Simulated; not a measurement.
## RhI3 monolayer in a perpendicular field

Aim: how the RhI3 monolayer screens a field along its normal, and what the field does to its bands. A positive field points along +c.

Program: an electronic-structure code. Level of theory: plane-wave DFT, PBE-D3(BJ), built-in PAW (set soft_1); PAW set soft_1. Results are calculated unless marked as measured.

## 1. The starting structure

The cell holds 8 atoms: 6 I and 2 Rh. Its edges and angles: a = 6.976 Å, b = 6.976 Å, c = 37.381 Å, α = 90.0°, β = 90.0°, γ = 120.0°. Vacuum lies along c.

## 2. Relaxing the slab

The starting cell is a guess, so the in-plane lattice and the atoms are relaxed first, with the slab cut off from its images along the normal.

input.yaml reads:

```yaml
crystal:
  lattice:
    - [6.9765, 0.0, 0.0]
    - [-3.48825, 6.0418262295, 0.0]
    - [0.0, 0.0, 37.381283998]
  atoms:
    - { symbol: I, position: [0.64, 0.0, 0.4574481711] }
    - { symbol: I, position: [0.0, 0.64, 0.4574481711] }
    - { symbol: I, position: [0.36, 0.36, 0.4574481711] }
    - { symbol: Rh, position: [0.3333333333, 0.6666666667, 0.5] }
    - { symbol: Rh, position: [0.6666666667, 0.3333333333, 0.5] }
    - { symbol: I, position: [0.36, 0.0, 0.5425518289] }
    - { symbol: I, position: [0.0, 0.36, 0.5425518289] }
    - { symbol: I, position: [0.64, 0.64, 0.5425518289] }
  periodic: [true, true, false]
kpoints:
  mp_grid: { grid: [6, 6, 1] }
hamiltonian:
  xc: pbe
  dispersion: d3bj
  pseudopotentials: { kind: paw, paw: { folder: soft_1 } }
scf:
  occupations: { method: fermi_dirac, width: 0.05 }
  convergence: { dr2_threshold: 1.0e-09 }
relax:
  f_tol: 0.004
  max_steps: 90
  cell: {}
output:
  write_potential: true
  write_density: true
  volumetric_format: npy
```

Run with:

```
dft run input.yaml --threads 4 --pin off --max-ram 6144MiB --backend cpu --events-out ev --progress --plain --runs-dir out
```

Numbers of over 12 decimals in the logs are rounded to 6 here.

Log:

```text
Warning: relax.cell: scf.convergence.dr2_threshold = 1e-9 eV is looser than the 4.60441597755e-10 eV advised for a relaxation that steers and ends on the stress (1e-10 eV for each atom of the cell: 8, times the square of relax.cell.stress_2d_tol = 0.05 N/m over 13.2 Å (the atoms' height at the walk's start and 5 Å past either face), 3.793e-2 GPa, over a crystal's default 0.05). What an SCF threshold leaves in a stress goes as its square root, and in the free energy as the threshold itself, and one threshold admits the most on a small cell: [figures from the program's tests cut] Set scf.convergence.dr2_threshold to 4.60441597755e-10 eV or tighter. [rest of the remark cut]
Engine: dft, x86_64-unknown-linux-gnu
Pseudopotentials: kind: paw
Pseudopotential: I, paw, valence charge 17, recommended cutoff 420 eV (normal), soft_1/I.paw
Pseudopotential: Rh, paw, valence charge 17, recommended cutoff 420 eV (normal), soft_1/Rh.paw
Functional definition: PBE
  parameter kappa = 0.804
  parameter beta = 0.066725
  exchange = pbe_x(kappa = kappa, mu = beta*pi^2/3)
  correlation = pbe_c(beta = beta)
Crystal: 8 atoms, lattice volume = 1575.651 Å³
Basis set: ecut = 420 eV, 30887 PW (Γ), exchange–correlation on 96×96×500 points (8 copies of the dense FFT grid, shifted against one another)
Bands: 82, of which v1, the nominal top of the filled ones, is band 68 counted from 1 (67 counted from 0)
Symmetry: 12 space group operations
Space group: P-31m (ITA 162), of the structure as read, at distance tolerance 1.2e-4 Å
k-points: 7 of 36
Non-local potential: I, projectors of the file, l = 0: 2, l = 1: 2, l = 2: 2, l = 3: 1
Non-local potential: Rh, projectors of the file, l = 0: 3, l = 1: 2, l = 2: 2, l = 3: 1
PAW form: soft (Blöchl's): semilocal exchange-correlation on the pseudo side does not see the compensation charge
PAW one-centre angular grid: I, 590 points (default); XC on 64 Gauss nodes
PAW one-centre angular grid: Rh, 590 points (default); XC on 64 Gauss nodes
Initial density: superposition of atomic densities (neutral atoms: chi_scale 0, normalization atom)
Initial wavefunctions: pseudopotential atomic-orbital guess
Functional: x = pbe(κ = 0.804, μ = 0.219515), c = pbe(β = 0.066725)
iter 1 solved again at ethr=2.69e-3 eV; its pass at ethr=3.10e-3 eV (dr2=3.66e0 eV) is discarded
SCF iter   1: F=—  HF=-57888.671733 eV  |F-HF|=—  |Δ(HF+E_count)|=         —  Δρ=2.01e-2  dr2=3.57e0  ethr=2.69e-3  ⟨swp⟩=5.0  Hψ=3851  notcnv=0  defer=3
preconditioner: auto → Resta (q_TF=auto, 1.814 Å⁻¹)  ε∞=1.7  [insulator: Δε(μ)=1.296 eV  Ē_g=8.859 eV  σ=0.050 eV  W_gap=1.00  n_scr=140 (ndim 8)  ℏωp=7.2 eV  f_vac=0.802  D(μ)=0.00/eV (n_scr^D=0)  ε∞_Penn≈1.7  vacuum switching on, ρ_ref=5.7e-3 e/Å³]
SCF iter   2: F=—  HF=-57888.913865 eV  |F-HF|=—  |Δ(HF+E_count)|=   2.42e-1  Δρ=1.50e-2  dr2=6.92e0  ethr=2.62e-3  ⟨swp⟩=4.4  Hψ=1485  notcnv=0  defer=3
SCF iter   3: F=—  HF=-57888.120196 eV  |F-HF|=—  |Δ(HF+E_count)|=   7.94e-1  Δρ=9.58e-3  dr2=9.07e-1  ethr=2.62e-3  ⟨swp⟩=4.0  Hψ=1041  notcnv=0  defer=24
SCF iter   4: F=—  HF=-57888.003319 eV  |F-HF|=—  |Δ(HF+E_count)|=   1.17e-1  Δρ=2.84e-3  dr2=3.44e-2  ethr=6.67e-4  ⟨swp⟩=3.0  Hψ=914  notcnv=0  defer=26
SCF iter   5: F=—  HF=-57887.997737 eV  |F-HF|=—  |Δ(HF+E_count)|=   5.58e-3  Δρ=6.93e-4  dr2=5.71e-3  ethr=2.53e-5  ⟨swp⟩=2.9  Hψ=898  notcnv=0  defer=26
SCF iter   6: F=—  HF=-57887.997462 eV  |F-HF|=—  |Δ(HF+E_count)|=   2.75e-4  Δρ=1.11e-4  dr2=1.40e-4  ethr=4.20e-6  ⟨swp⟩=3.0  Hψ=833  notcnv=0  defer=26
SCF iter   7: F=—  HF=-57887.997508 eV  |F-HF|=—  |Δ(HF+E_count)|=   4.67e-5  Δρ=2.14e-5  dr2=6.33e-6  ethr=1.03e-7  ⟨swp⟩=3.3  Hψ=1124  notcnv=0  defer=26
SCF iter   8: F=—  HF=-57887.997365 eV  |F-HF|=—  |Δ(HF+E_count)|=   1.44e-4  Δρ=8.45e-6  dr2=1.42e-6  ethr=4.65e-9  ⟨swp⟩=3.0  Hψ=1114  notcnv=0  defer=26
SCF iter   9: F=—  HF=-57887.997365 eV  |F-HF|=—  |Δ(HF+E_count)|=   1.62e-7  Δρ=2.43e-6  dr2=9.77e-8  ethr=1.04e-9  ⟨swp⟩=2.1  Hψ=730  notcnv=0  defer=26
SCF iter  10: F=—  HF=-57887.997365 eV  |F-HF|=—  |Δ(HF+E_count)|=   1.85e-8  Δρ=3.68e-7  dr2=2.21e-9  ethr=7.18e-11  ⟨swp⟩=3.0  Hψ=1141  notcnv=0  defer=26
SCF iter  11: F=-57887.997365 eV  HF=-57887.997365 eV  |F-HF|=1.45e-9  |Δ(HF+E_count)|=  3.78e-10  Δρ=1.10e-7  dr2=2.33e-10  ethr=1.00e-12  ⟨swp⟩=11.4  Hψ=3953  notcnv=0
SCF 1 converged in 11 iterations: F = -57887.997365 eV  dr2 = 2.33e-10
  greatest PAW one-centre occupation: 1.000 electrons in one spin orbital (limit 2), on the Rh atom at site 4 (counted from 0), in its partial waves of l = 0
relax step   1: F+E_penalty+E_count = -57887.99736496 eV  Δ(F+E_penalty+E_count) = +0.000e0 eV  max|allowed force component| = 6.698e-1 eV/Å  Δτ_max = 0.0000 Å  P = -2.287 N/m  Ω = 1575.651 Å³  fix = [c, alpha, beta]  reactions: c +0.000 N/m  (11 SCF iters, accepted)
Crystal: 8 atoms, lattice volume = 1544.738 Å³
Basis set: ecut = 420 eV, 30197 PW (Γ), exchange–correlation on 96×96×500 points (8 copies of the dense FFT grid, shifted against one another)
Initial density: handed on by an earlier stage of this run
Initial wavefunctions: those handed on with the density
iter 1 solved again at ethr=1.14e-4 eV; its pass at ethr=3.10e-3 eV (dr2=1.54e-1 eV) is discarded
SCF iter   1: F=—  HF=-57888.110904 eV  |F-HF|=—  |Δ(HF+E_count)|=         —  Δρ=4.19e-3  dr2=1.57e-1  ethr=1.14e-4  ⟨swp⟩=6.1  Hψ=3630  notcnv=0
preconditioner: auto → Resta (q_TF=auto, 1.820 Å⁻¹)  ε∞=1.6  [insulator: Δε(μ)=1.364 eV  Ē_g=9.092 eV  σ=0.050 eV  W_gap=1.00  n_scr=128 (ndim 8)  ℏωp=7.3 eV  f_vac=0.815  D(μ)=0.00/eV (n_scr^D=0)  ε∞_Penn≈1.6  vacuum switching on, ρ_ref=6.0e-3 e/Å³]
SCF iter   2: F=—  HF=-57888.095721 eV  |F-HF|=—  |Δ(HF+E_count)|=   1.52e-2  Δρ=2.31e-3  dr2=9.93e-2  ethr=1.14e-4  ⟨swp⟩=4.4  Hψ=1421  notcnv=0
SCF iter   3: F=—  HF=-57888.098166 eV  |F-HF|=—  |Δ(HF+E_count)|=   2.45e-3  Δρ=2.15e-3  dr2=1.09e-1  ethr=7.30e-5  ⟨swp⟩=4.1  Hψ=1273  notcnv=0  defer=1
SCF iter   4: F=—  HF=-57888.085606 eV  |F-HF|=—  |Δ(HF+E_count)|=   1.26e-2  Δρ=4.00e-4  dr2=1.70e-3  ethr=7.30e-5  ⟨swp⟩=2.9  Hψ=932  notcnv=0  defer=9
SCF iter   5: F=—  HF=-57888.085860 eV  |F-HF|=—  |Δ(HF+E_count)|=   2.54e-4  Δρ=1.24e-4  dr2=2.01e-4  ethr=1.25e-6  ⟨swp⟩=3.3  Hψ=978  notcnv=0  defer=9
SCF iter   6: F=—  HF=-57888.085884 eV  |F-HF|=—  |Δ(HF+E_count)|=   2.46e-5  Δρ=3.85e-5  dr2=2.32e-5  ethr=1.48e-7  ⟨swp⟩=3.0  Hψ=1175  notcnv=0  defer=9
SCF iter   7: F=—  HF=-57888.085868 eV  |F-HF|=—  |Δ(HF+E_count)|=   1.68e-5  Δρ=1.05e-5  dr2=2.03e-6  ethr=1.70e-8  ⟨swp⟩=3.0  Hψ=918  notcnv=0  defer=9
[...]
SCF iter   5: F=—  HF=-57888.284080 eV  |F-HF|=—  |Δ(HF+E_count)|=   3.60e-5  Δρ=8.02e-5  dr2=1.04e-4  ethr=3.36e-7  ⟨swp⟩=3.3  Hψ=1119  notcnv=0
SCF iter   6: F=—  HF=-57888.284090 eV  |F-HF|=—  |Δ(HF+E_count)|=   9.47e-6  Δρ=1.86e-5  dr2=3.93e-6  ethr=7.61e-8  ⟨swp⟩=3.0  Hψ=949  notcnv=0  defer=2
SCF iter   7: F=—  HF=-57888.283887 eV  |F-HF|=—  |Δ(HF+E_count)|=   2.03e-4  Δρ=3.97e-6  dr2=2.43e-7  ethr=2.89e-9  ⟨swp⟩=3.0  Hψ=972  notcnv=0  defer=2
SCF iter   8: F=—  HF=-57888.283888 eV  |F-HF|=—  |Δ(HF+E_count)|=   1.90e-7  Δρ=1.62e-6  dr2=3.88e-8  ethr=1.79e-10  ⟨swp⟩=3.3  Hψ=1235  notcnv=0  defer=2
SCF iter   9: F=—  HF=-57888.283888 eV  |F-HF|=—  |Δ(HF+E_count)|=   3.70e-8  Δρ=2.78e-7  dr2=1.46e-9  ethr=2.85e-11  ⟨swp⟩=3.0  Hψ=1157  notcnv=0  defer=2
SCF iter  10: F=-57888.283888 eV  HF=-57888.283888 eV  |F-HF|=1.60e-10  |Δ(HF+E_count)|=   7.16e-9  Δρ=5.26e-8  dr2=3.99e-11  ethr=1.00e-12  ⟨swp⟩=11.1  Hψ=3784  notcnv=0
SCF 3 converged in 10 iterations: F = -57888.283888 eV  dr2 = 3.99e-11
relax step   3: F+E_penalty+E_count = -57888.28388755 eV  Δ(F+E_penalty+E_count) = -1.982e-1 eV  max|allowed force component| = 6.401e-2 eV/Å  Δτ_max = 0.1062 Å  P = -0.681 N/m  Ω = 1526.609 Å³  energy of the carried Pulay correction = +1.221e-3 eV  fix = [c, alpha, beta]  reactions: c -0.000 N/m  (10 SCF iters, accepted)
[...]
relax step   4: F+E_penalty+E_count = -57888.29955665 eV  Δ(F+E_penalty+E_count) = -1.567e-2 eV  max|allowed force component| = 1.928e-2 eV/Å  Δτ_max = 0.0080 Å  P = -0.289 N/m  Ω = 1505.301 Å³  energy of the carried Pulay correction = +1.763e-3 eV  fix = [c, alpha, beta]  reactions: c -0.000 N/m  (8 SCF iters, accepted)
[...]
relax step   5: F+E_penalty+E_count = -57888.30345465 eV  Δ(F+E_penalty+E_count) = -3.898e-3 eV  max|allowed force component| = 3.398e-3 eV/Å  Δτ_max = 0.0078 Å  P = +0.017 N/m  Ω = 1488.032 Å³  energy of the carried Pulay correction = +2.208e-3 eV  fix = [c, alpha, beta]  reactions: c +0.000 N/m  (8 SCF iters, accepted)
Initial wavefunctions: pseudopotential atomic-orbital guess (no wavefunctions were taken with the density)
iter 1 solved again at ethr=1.86e-6 eV; its pass at ethr=3.10e-3 eV (dr2=2.53e-3 eV) is discarded
SCF iter   1: F=—  HF=-57888.301369 eV  |F-HF|=—  |Δ(HF+E_count)|=         —  Δρ=3.70e-5  dr2=4.83e-6  ethr=1.86e-6  ⟨swp⟩=6.3  Hψ=5232  notcnv=0  defer=1
eigensolver tolerance schedule: the retry pair's looser diagonalisation over-reported the residual by 524.34 of it (diagonalisation noise at 0.46 of the residual, at the tolerance the schedule requests for it); recorded, not acted on — ethr = c·dr2/N_el stays at c = 1.0e-1
preconditioner: auto → Resta (q_TF=auto, 1.831 Å⁻¹)  ε∞=1.7  [insulator: Δε(μ)=1.282 eV  Ē_g=9.013 eV  σ=0.050 eV  W_gap=1.00  n_scr=122 (ndim 8)  ℏωp=7.5 eV  f_vac=0.807  D(μ)=0.00/eV (n_scr^D=0)  ε∞_Penn≈1.7  vacuum switching on, ρ_ref=5.9e-3 e/Å³]
SCF iter   2: F=—  HF=-57888.300960 eV  |F-HF|=—  |Δ(HF+E_count)|=   4.09e-4  Δρ=1.58e-5  dr2=1.02e-6  ethr=3.55e-9  ⟨swp⟩=4.0  Hψ=1703  notcnv=0
SCF iter   3: F=—  HF=-57888.300961 eV  |F-HF|=—  |Δ(HF+E_count)|=   1.11e-6  Δρ=8.99e-6  dr2=1.05e-6  ethr=7.48e-10  ⟨swp⟩=3.3  Hψ=1020  notcnv=0
SCF iter   4: F=—  HF=-57888.300961 eV  |F-HF|=—  |Δ(HF+E_count)|=   1.79e-7  Δρ=5.72e-6  dr2=5.09e-7  ethr=7.48e-10  ⟨swp⟩=2.3  Hψ=746  notcnv=0
SCF iter   5: F=—  HF=-57888.300961 eV  |F-HF|=—  |Δ(HF+E_count)|=   4.44e-8  Δρ=2.21e-6  dr2=4.52e-8  ethr=3.75e-10  ⟨swp⟩=2.0  Hψ=744  notcnv=0
SCF iter   6: F=—  HF=-57888.300961 eV  |F-HF|=—  |Δ(HF+E_count)|=   2.26e-8  Δρ=5.11e-7  dr2=3.21e-9  ethr=3.32e-11  ⟨swp⟩=2.9  Hψ=932  notcnv=0
SCF iter   7: F=-57888.300961 eV  HF=-57888.300961 eV  |F-HF|=2.62e-10  |Δ(HF+E_count)|=   1.30e-9  Δρ=7.73e-8  dr2=4.78e-11  ethr=1.00e-12  ⟨swp⟩=23.3  Hψ=4760  notcnv=0
SCF 6 converged in 7 iterations: F = -57888.300961 eV  dr2 = 4.78e-11
relax step   6: F+E_penalty+E_count = -57888.30096144 eV  Δ(F+E_penalty+E_count) = +2.493e-3 eV  max|allowed force component| = 3.774e-3 eV/Å  Δτ_max = 0.0000 Å  P = +0.020 N/m  Ω = 1488.032 Å³  fix = [c, alpha, beta]  reactions: c +0.000 N/m  stress off target by 1.96e-2 N/m on what of the cell is left free  SCF on the basis re-selected at this cell (its energy is not comparable with the rows above)  (7 SCF iters)
basis re-selected at this cell: Δ(F+E_penalty+E_count) = +2.493e-3 eV, ΔP = +0.003 N/m vs the last step (what re-selecting the basis moved, of the pressure what is left beyond the Pulay correction that the steps carried, after the strain that the cell walked since its last selection, with what the two solves' SCF thresholds leave and, on support functions, any second-order correction that the steps lacked; it is no m [...]
SCF converged after 7 iterations
Free energy (F): -57888.300961 eV
Harris-Foulkes:  -57888.300961 eV  (|F-HF|=2.62e-10)
Internal energy: -57888.300956 eV  (E = F + TS)
E sigma→0 (E₀):  -57888.300959 eV
Entropy (-TS):   -0.000005 eV (-0.001 meV/atom)
Fermi energy:    -4.882525 eV
--- Per-component energies (eV) ---
  E_band       = -4552.941758
  E_kinetic    = 2029.011617
  E_local      = -342629.441563  (includes V_loc(G=0)·N_el)
  E_nonlocal   = 1285.400223
  E_hartree    = 169234.842131
  E_xc         = -1050.087105
  E_vxc        = -1171.295907  (∫ρ·V_xc dr)
  E_paw        = -35902.744395  (= ΣΔE_a)
  E_vpaw       = -2536.286388  (= ΣTr[D̂ρ^β])
  E_aug_tail   = -0.014960  (compensation charges beyond the density's cutoff)
  E_ewald      = 149146.878386
  E_disp       = -2.145290  (pairwise vdW)
  E_smearing   = -0.000005  (= −TS)
  E_closure    = -0.000000  (closes the sum)
  Σ components = -57888.300961   (vs F -57888.300961, Δ=0.00e0)
--- Forces (eV/Å), atoms counted from 1 ---
  atom   1  I      0.00151336    -0.00000000    -0.00377401
  atom   2  I     -0.00075668     0.00131061    -0.00377401
  atom   3  I     -0.00075668    -0.00131061    -0.00377401
  atom   4  Rh     0.00000000    -0.00000000     0.00000000
  atom   5  Rh    -0.00000000     0.00000000    -0.00000000
  atom   6  I     -0.00151336     0.00000000     0.00377401
  atom   7  I      0.00075668    -0.00131061     0.00377401
  atom   8  I      0.00075668     0.00131061     0.00377401
  max |Σ_I F_I| component: 3.25e-18 eV/Å
--- 2D stress c σ (N/m, compression-positive) ---
        0.019598      -0.000000      -0.000000
        0.000000       0.019598       0.000000
       -0.000000       0.000000       0.000000
  P = ½ c Tr σ = 0.0196 N/m
--- Band table (eV; the first three rows and the last of 7) ---
  k-point 0: bands = [... 64 lower, -6.1574, -6.1574, -5.6099, -5.6099, -4.2414, -4.2414, -3.6420, -3.6420, ... 10 higher]
  k-point 1: bands = [... 64 lower, -6.0931, -6.0675, -5.6985, -5.5532, -4.2307, -4.1936, -3.8909, -3.7112, ... 10 higher]
  k-point 2: bands = [... 64 lower, -6.0947, -6.0373, -5.8067, -5.5231, -4.1999, -4.1002, -4.0491, -3.9060, ... 10 higher]
  k-point 6: bands = [... 64 lower, -5.9050, -5.9050, -5.6947, -5.6947, -4.1708, -4.0044, -4.0044, -3.7148, ... 10 higher]
  the weakly bound empty levels are not read free of the cell's end (no_gap_told)
--- Relaxed structure (5 steps of the walk, 5 accepted, 1 SCFs on fresh bases) ---
  F+E_penalty+E_count = -57888.30096144 eV   max|allowed force component| = 3.774e-3 eV/Å   (the final SCF, on the basis selected at the relaxed cell)
  cell:  # Å, volume = 1488.0320 Å³
    - [6.779750, 0, 0]
    - [-3.389875, 5.871436, 0]
    - [0, 0, 37.381283998]
  atoms:
    - { symbol: I, position: [0.647843, 1.6150447202079472e-19, 0.459465] }
    - { symbol: I, position: [-5.551115123125783e-17, 0.647843, 0.459465] }
    - { symbol: I, position: [0.352157, 0.352157, 0.459465] }
    - { symbol: Rh, position: [0.333333, 0.666667, 0.5] }
    - { symbol: Rh, position: [0.666667, 0.333333, 0.5] }
    - { symbol: I, position: [0.352157, 1.615044720207938e-19, 0.540535] }
    - { symbol: I, position: [2.7755575615628914e-17, 0.352157, 0.540535] }
    - { symbol: I, position: [0.647843, 0.647843, 0.540535] }
```

Elapsed: 95 s, on 4 threads of Intel Xeon Platinum 8375C at 2.90GHz (Ice Lake), shared host; peak memory 3 GiB; 6 min of CPU time.

Relaxation path:

```tsv
step	energy less that of the first step (eV)	largest force component (eV/Å)	volume (Å³)
1	0.0000	0.6698	1575.65
2	-0.0884	0.7078	1544.74
3	-0.2865	0.0640	1526.61
4	-0.3022	0.0193	1505.30
5	-0.3061	0.0034	1488.03
6*	-0.3036	0.0038	1488.03
```

Relaxation steps marked * repeat the geometry before them on a plane-wave basis chosen anew for their cell, so energy and pressure can jump there.

Forces are held to the 12 operations that the run works with; a distortion that breaks them can't arise in this run.

```tsv
cell as run	before	after	change
a (Å)	6.976	6.780	-2.8 %
b (Å)	6.976	6.780	-2.8 %
```

The atoms that moved most (Å, along periodic axes as changes of fractional coordinates times the final cell, across vacuum about the mean position):

```tsv
atom	dx	dy	dz	length
I8	0.027	0.046	-0.075	0.092
I6	-0.053	0.000	-0.075	0.092
I2	-0.027	0.046	0.075	0.092
I7	0.027	-0.046	-0.075	0.092
I1	0.053	0.000	0.075	0.092
I3	-0.027	-0.046	0.075	0.092
```

The lattice constant a goes from 6.976 to 6.780 Å.

[end of part 1 of 2]

[Logs are printed without paths, hosts, clocks, repeated set-up lines and the standing remarks that a program may print on its own settings, such as how far it seeks lower states.]

[Hosts, paths, dates, database ids (printed as entryN), source tags and the programs' standing remarks are cut or masked in the printed files.]

[Maps of the electrostatic potential energy from the program leave out the sawtooth potential of an applied field or a dipole correction, so their vacuum need not be flat; planar profiles and work functions include it.]
